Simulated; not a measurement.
# Pt(111) / 1 layer Ir(111) / Pt(111): conductance against the smearing width, part 2 of 2

Aim: how far does the smearing width move the conductance of Pt(111) / 1 layer Ir(111) / Pt(111), and what does each rung cost?

unnamed code; plane-wave DFT, PBE, PAW files; ballistic transport by layer matching (Landauer), zero bias.

So far, junction conductance per cell (G₀): step 4 (rung 3) 1.14. Also lead conductance per cell (G₀): step 4 1.73.

### 5. Rung 4

This rung of a ladder sets the smearing width to 0.05 eV.

input.yaml reads:

```yaml
crystal:
  lattice:
    - [2.7731313745, 0.0, 0.0]
    - [-1.3865656872, 2.4016022183, 0.0]
    - [0.0, 0.0, 20.2385272598]
  atoms:
    - { symbol: Pt, position: [0.0, 0.0, 0.0559391565] }
    - { symbol: Pt, position: [0.3333333333, 0.6666666667, 0.1678174694] }
    - { symbol: Pt, position: [0.6666666667, 0.3333333333, 0.2796957823] }
    - { symbol: Pt, position: [0.0, 0.0, 0.3915740952] }
    - { symbol: Ir, position: [0.3333333333, 0.6666666667, 0.5] }
    - { symbol: Pt, position: [0.6666666667, 0.3333333333, 0.6084259048] }
    - { symbol: Pt, position: [0.0, 0.0, 0.7203042177] }
    - { symbol: Pt, position: [0.3333333333, 0.6666666667, 0.8321825306] }
    - { symbol: Pt, position: [0.6666666667, 0.3333333333, 0.9440608435] }
kpoints:
  mp_grid: { grid: [13, 13, 2] }
hamiltonian:
  xc: pbe
scf:
  occupations: { method: fermi_dirac, width: 0.05 }
output:
  transmission:
    leads: [[0, 1]]
    kmesh: [20, 20]
    e_range: [-0.27, 0.27]
    de: 0.036
```

Started as:

```sh
dft run input.yaml --threads 4 --pin off --max-ram 8192MiB --backend cpu --events-out ev --progress --plain --runs-dir out
```

Numbers of over 12 decimals in the logs are rounded to 6 here.

Log:

```text
[...]
Crystal: 9 atoms, lattice volume = 134.788 Å³
Basis set: ecut = 420 eV, 2647 PW (Γ)
Bands: 97, of which v1, the nominal top of the filled ones, is band 81 counted from 1 (80 counted from 0)
Symmetry: 12 space group operations
[...]
k-points: 42 of 338
[...]
--- Transmission ---
  basis      : 61 plane waves across, 36 finite elements along
  points     : 44, standing for a mesh of 20 x 20
[...]
filled         : 9.7 meV under the level at which it is neutral
    channels       : 1.692500e0 a spin
[...]
slowest decay  : 0.1220 /Å at (0.3500, 0.3000)
  junction   : crystal 0 to crystal 0, 0.70 to 18.67 Å
    transmission   : 1.111577e0 a spin
[...]
resistance     : 2.4910e-4 Ω µm² beyond half of each lead's own
[key lines of the parts left out:]
SCF converged after 7 iterations
Free energy (F): -112119.177425 eV
Fermi energy:    23.676345 eV
```

Elapsed: 31 s, on 4 threads of Arm Neoverse V2, shared host; peak memory 0.77 GiB; 1.7 min of CPU time.

This step gave:

```
free energy                                                                : -112119.1774 eV
energy at zero smearing                                                    : -112119.1113 eV
step of the lead's potential                                               : 2 meV
ballistic conductance of the lead                                          : 2.04e15 S/m²
estimated errors of the lead's conductance                                 : 0, 5.5, 1.4 % (band edges, k-mesh, distance from neutral)
lead conductance per cell                                                  : 1.754 G₀
conductance of the junction                                                : 1.36e15 S/m²
junction conductance per cell                                              : 1.165 G₀
estimated errors of the junction's conductance                             : 0.4, 1.1, 5, 1.5, 0.8 % (energy step, band edges, k-mesh, leads' steps, distance from neutral)
area resistance that the stack adds (contact term taken off, spin by spin) : 0.2491 fΩ m²
```

Per spin. The transmission, zone mean by energy, zero at the Fermi level:

| energy (eV) | transmission, zone mean |
| --- | --- |
| -0.270 | 1.37 |
| -0.234 | 1.41 |
| -0.198 | 1.39 |
| -0.162 | 1.38 |
| -0.126 | 1.38 |
| -0.090 | 1.30 |
| -0.054 | 1.23 |
| -0.018 | 1.16 |
| 0.018 | 1.11 |
| 0.054 | 1.14 |
| 0.090 | 1.08 |
| 0.126 | 1.02 |
| 0.162 | 0.935 |
| 0.198 | 0.889 |
| 0.234 | 0.891 |
| 0.270 | 0.814 |

The conductance of the junction is 1.4e15 S/m², 2.4 % over the 1.3e15 S/m² of the last finished run, within the error estimates, leads' steps apart, of 5.3 and 5 %.

### 6. Rung 5

This rung of a ladder sets the smearing width to 0.025 eV.

input.yaml: that of step 5 with these lines changed.

```diff
@@ -20,3 +20,3 @@
 scf:
-  occupations: { method: fermi_dirac, width: 0.05 }
+  occupations: { method: fermi_dirac, width: 0.025 }
 output:
```

Log:

```text
[...]
Crystal: 9 atoms, lattice volume = 134.788 Å³
Basis set: ecut = 420 eV, 2647 PW (Γ)
Bands: 97, of which v1, the nominal top of the filled ones, is band 81 counted from 1 (80 counted from 0)
Symmetry: 12 space group operations
[...]
k-points: 42 of 338
[...]
--- Transmission ---
  basis      : 61 plane waves across, 36 finite elements along
  points     : 44, standing for a mesh of 20 x 20
[...]
filled         : 10.4 meV under the level at which it is neutral
    channels       : 1.692500e0 a spin
[...]
slowest decay  : 0.1212 /Å at (0.3500, 0.3000)
  junction   : crystal 0 to crystal 0, 0.70 to 18.67 Å
    transmission   : 1.111636e0 a spin
[...]
resistance     : 2.4568e-4 Ω µm² beyond half of each lead's own
[key lines of the parts left out:]
SCF converged after 7 iterations
Free energy (F): -112119.127182 eV
Fermi energy:    23.677531 eV
```

The job ended after 32 s (4 threads; peak memory 0.76 GiB; 1.8 min of CPU time).

This step gave:

| Item | Value |
| --- | --- |
| free energy | -112119.1272 eV |
| energy at zero smearing | -112119.1104 eV |
| step of the lead's potential | 3.3 meV |
| estimated errors of the lead's conductance | 0, 5.5, 1.5 % (band edges, k-mesh, distance from neutral) |
| lead conductance per cell | 1.758 G₀ |
| junction conductance per cell | 1.171 G₀ |
| estimated errors of the junction's conductance | 0.4, 2, 4.9, 2.5, 0.9 % (energy step, band edges, k-mesh, leads' steps, distance from neutral) |
| area resistance that the stack adds (contact term taken off, spin by spin) | 0.2457 fΩ m² |

The conductance of the junction is 1.4e15 S/m², 0.58 % over the 1.4e15 S/m² of the last finished run, within the error estimates, leads' steps apart, of 5 and 4.9 %.

### 7. The ladder

Times are for 4 threads of Arm Neoverse V2, shared host. The runs compared:

| no. | rung (eV) | conductance of the junction (S/m²) | area resistance that the stack adds (contact term taken off, spin by spin) (fΩ m²) | time | memory (GiB) |
| --- | --- | --- | --- | --- | --- |
| 1 | 0.025 | 1.36e15 | 0.2457 | 32 s | 0.76 |
| 2 | 0.05 | 1.36e15 | 0.2491 | 31 s | 0.77 |
| 3 | 0.1 | 1.32e15 | 0.2587 | 33 s | 0.76 |

The runs together. The transmission, zone mean by energy, zero at the Fermi level:

| energy (eV) | 0.025 | 0.05 | 0.1 |
| --- | --- | --- | --- |
| -0.270 | 1.37 | 1.37 | 1.37 |
| -0.234 | 1.41 | 1.41 | 1.39 |
| -0.198 | 1.40 | 1.39 | 1.39 |
| -0.162 | 1.39 | 1.38 | 1.39 |
| -0.126 | 1.38 | 1.38 | 1.35 |
| -0.090 | 1.30 | 1.30 | 1.27 |
| -0.054 | 1.25 | 1.23 | 1.22 |
| -0.018 | 1.17 | 1.16 | 1.14 |
| 0.018 | 1.11 | 1.11 | 1.09 |
| 0.054 | 1.14 | 1.14 | 1.13 |
| 0.090 | 1.08 | 1.08 | 1.07 |
| 0.126 | 1.03 | 1.02 | 0.989 |
| 0.162 | 0.947 | 0.935 | 0.923 |
| 0.198 | 0.892 | 0.889 | 0.879 |
| 0.234 | 0.891 | 0.891 | 0.874 |
| 0.270 | 0.817 | 0.814 | 0.799 |

### 8. What came out

| Item | Value |
| --- | --- |
| conductance, smearing width 0.1 | 1.323×10¹⁵ S/m² |
| conductance, smearing width 0.05 | 1.355×10¹⁵ S/m² |
| conductance, smearing width 0.025 | 1.363×10¹⁵ S/m² |

Over the ladder the conductance spans 31 %. Distance from the last rung (0.025, 32 s): 0.4: 24 % in 32 s; 0.2: 9.3 % in 33 s; 0.1: 2.9 % in 33 s; 0.05: 0.57 % in 31 s. From 0.05 on, every rung lies within 2 % of the last, and the time hardly differs. The area resistance, a difference of two terms and so more sensitive, spans 0.246 to 0.259 fΩ m² over the rungs at advised settings. The last rung is a reference, not a proven limit, and errors from the settings that all rungs share don't show in this ladder. Spin-orbit coupling is left out, which matters for Ir and Pt. Ir(111) is stretched by 2.1 % in plane to fit Pt(111).

[Logs are printed without paths, hosts, clocks, repeated set-up lines and the standing remarks that a program may print on its own settings, such as how far it seeks lower states.]

[Hosts, paths, dates, database ids (printed as entryN), source tags and the programs' standing remarks are cut or masked in the printed files.]
